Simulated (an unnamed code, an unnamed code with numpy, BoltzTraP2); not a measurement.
# NaTlCl2 (invented, alpha-NaFeO2 type): deformation potentials from strained cells, part 2 of 2

Aim: how do the band edges of NaTlCl2 (invented, alpha-NaFeO2 type) move and split under small strains? The cell was relaxed beforehand at this level; its volume lies 1.1 % under that of the starting entry.

unnamed code; DFT PBE, scalar-relativistic, plane waves, PAW.

So far. Step 5 (Strained cell: uniform, -0.5 %): The pressure is 0.32 GPa.

## 9. Strained cell: along z, -0.5 %

The same strain reversed: the difference of the two runs gives the linear term.

The cell differs from the one that the last finished run ended in (a 7.701 → 7.632 Å, b 7.701 → 7.632 Å, c 7.701 → 7.632 Å, α 32.2 → 32.5°, β 32.2 → 32.5°, γ 32.2 → 32.5°).

The input, input.yaml:

```yaml
crystal:
  lattice:
    - [2.1329928417, 1.2314838206, 7.2239604208]
    - [-2.1329928417, 1.2314838206, 7.2239604208]
    - [0.0, -2.4629681534, 7.2239603344]
  atoms:
    - { symbol: Na, position: [1.0, 0.0, 0.0] }
    - { symbol: Tl, position: [0.5, 0.5, 0.5] }
    - { symbol: Cl, position: [0.2622459268, 0.2622459268, 0.2622459268] }
    - { symbol: Cl, position: [0.7377540732, 0.7377540732, 0.7377540732] }
kpoints:
  mp_grid: { grid: [6, 6, 6] }
hamiltonian:
  xc: pbe
scf:
  occupations: { method: gaussian, width: 0.01 }
  n_extra_bands: 7
output:
  forces: true
  stress: true
  eigenvalues: true
  eigenstates:
    kpoints:
      - [0.0, 0.5, 0.5]
      - [0.5, 0.0, 0.5]
      - [0.5, 0.5, 0.0]
      - [0.5, 0.5, 0.5]
      - [0.5, 0.5, 0.5]
  write_potential: true
  volumetric_format: npy
relax:
  adjacent_minimum: "off"
  f_tol: 0.002
  max_steps: 30
```

The run is started by

```console
$ dft run input.yaml --threads 2 --pin off --max-ram 5120MiB --backend cpu --events-out ev --progress --plain --runs-dir out
```

Numbers of over 12 decimals in the logs are rounded to 6 here.

The program printed:

```text
[...]
Crystal: 4 atoms, lattice volume = 113.853 Å³
Basis set: ecut = 420 eV, 2209 PW (Γ), FFT grids on a1−a2, a2, −a2+a3, exchange–correlation on 60×108×60 points (8 copies of the dense FFT grid, shifted against one another)
Bands: 25, of which v1, the nominal top of the filled ones, is band 18 counted from 1 (17 counted from 0)
Symmetry: 12 space group operations
[...]
--- Relaxed structure (2 steps of the walk, 2 accepted, 0 SCFs on fresh bases) ---
  F+E_penalty+E_count = -15095.17628818 eV   max|allowed force component| = 4.699e-4 eV/Å
  atoms:
    - { symbol: Na, position: [1.0, 0.0, 0.0] }
    - { symbol: Tl, position: [0.5, 0.5, 0.500000] }
    - { symbol: Cl, position: [0.262333, 0.262333, 0.262333] }
    - { symbol: Cl, position: [0.737667, 0.737667, 0.737667] }
[key lines of the parts left out:]
SCF converged after 4 iterations
Free energy (F): -15095.176288 eV
Fermi energy:    4.281893 eV
P = ⅓ Tr σ = 0.1164 GPa (1.164 kbar)
```

Wall time 5.4 s (2 threads of Intel Xeon Platinum 8259CL at 2.50GHz (Skylake/Cascade Lake), shared host); peak memory 0.49 GiB.

From the run's Fermi level; bands 1 to 18 are filled. Levels at the listed points:

```
 k1   k2   k3  band 16 (eV)  band 17 (eV)  band 18 (eV)  band 19 (eV)  band 20 (eV)  band 21 (eV)
  0  0.5  0.5        -2.832        -2.796        -2.603         1.623         3.974         4.212
0.5    0  0.5        -2.832        -2.796        -2.603         1.623         3.974         4.212
0.5  0.5    0        -2.832        -2.796        -2.603         1.623         3.974         4.212
0.5  0.5  0.5        -2.669        -2.669        -1.623         1.861         5.017         5.017
0.5  0.5  0.5        -2.669        -2.669        -1.623         1.861         5.017         5.017
```

## 10. Deformation potentials

Levels of different cells share no zero. Differences between bands need none; single edges are taken against a deep semicore band.

This step: DFT PBE, scalar-relativistic, plane waves, PAW (unnamed code with numpy post-processing).

This step gave:

```
modulus for uniform scaling (Voigt)     : 20.3 GPa
conduction volume potential             : 2.171 eV, from the deepest semicore band
valence volume potential                : 0.304 eV, from the deepest semicore band
longitudinal constants                  : 29, 29, 35.3 GPa, along x, y and z of the run's Cartesian frame, ions relaxed
effective acoustic potentials           : 3.64, 1.54 eV, electrons and holes, as the scattering model takes them: the volume part, with a shear part where a uniaxial potential or b and d were obtained; below cubic symmetry the r.m.s. over the strain directions that were run, each counted once
bulk modulus                            : 19.8 GPa
volume deformation potential of the gap : 1.867 eV, dE_gap/dlnV
pressure coefficient of the gap         : -119.7 meV/GPa
```

Central differences at +-0.005; hydro per unit volume strain; mean over a degenerate set; potential at the nuclei: smooth potential under a Gaussian of 0.2 Å, mean over atoms; neither reference gives absolute potentials. Deformation, by row:

```
strain        band  point  kx (Å⁻¹)  ky (Å⁻¹)  kz (Å⁻¹)  dE/d(strain), from the electrostatic potential at the nuclei (eV)  the same from the deepest semicore band (eV)  lowest branch less the mean (eV)  highest branch less the mean (eV)
 hydro  conduction      F     0.736     0.425    -0.288                                                                  -                                         2.171                                 -                                  -
 hydro  conduction      T         0         0    -0.433                                                                  -                                         0.471                                 -                                  -
 hydro     valence      T         0         0    -0.433                                                                  -                                         0.304                                 -                                  -
    xx  conduction      F     0.736     0.425    -0.288                                                                  -                                         5.102                                 -                                  -
    xx  conduction      F         0     -0.85    -0.288                                                                  -                                         3.602                                 -                                  -
    xx  conduction      T         0         0    -0.433                                                                  -                                         0.425                                 -                                  -
    xx     valence      T         0         0    -0.433                                                                  -                                         1.407                                 -                                  -
    zz  conduction      F     0.736     0.425    -0.288                                                                  -                                        -2.183                                 -                                  -
    zz  conduction      T         0         0    -0.433                                                                  -                                         0.782                                 -                                  -
    zz     valence      T         0         0    -0.433                                                                  -                                        -1.655                                 -                                  -
```

One per cent more volume, by uniform scaling, moves the gap of 3.24 eV by +19 meV.

## 11. Outcome

```yaml
modulus_for_uniform_scaling_voigt: 20.3 GPa
conduction_volume_potential: 2.171 eV, from the deepest semicore band
valence_volume_potential: 0.304 eV, from the deepest semicore band
longitudinal_constants: 29, 29, 35.3 GPa, along x, y and z of the run's Cartesian frame, ions relaxed
effective_acoustic_potentials: 3.64, 1.54 eV, electrons and holes, as the scattering model takes them: the volume part, with a shear part where a uniaxial potential or b and d were obtained; below cubic symmetry the r.m.s. over the strain directions that were run, each counted once
bulk_modulus: 19.8 GPa
volume_deformation_potential_of_the_gap: 1.867 eV, dE_gap/dlnV
pressure_coefficient_of_the_gap: -119.7 meV/GPa
```

The gap changes by 1.87 eV per unit of uniform volume strain, and by -120 meV per GPa of hydrostatic pressure. Uniform shrinking of the cell narrows the gap. Pressure strains the axes unevenly, so the pressure coefficient follows from the strain along each axis and is not the volume potential over the bulk modulus. Differences between bands need no reference. Shifts of a single edge depend on the reference, and the one used here is not absolute. Spin–orbit coupling is left out, which can shift and split bands of the heavier elements. The structure was built on a prototype and is not known to exist; its stability against other structures was not tested. Below cubic symmetry pressure strains the axes unequally, so the pressure coefficient is built from the potentials along the axes and differs from −a/B.

[Launcher and loader lines and one remark on files are left out of these logs.]

[Logs are printed without paths, hosts, clocks, repeated set-up lines and the standing remarks that a program may print on its own settings, such as how far it seeks lower states.]

[Hosts, paths, dates, database ids (printed as entryN), source tags and the programs' standing remarks are cut or masked in the printed files.]
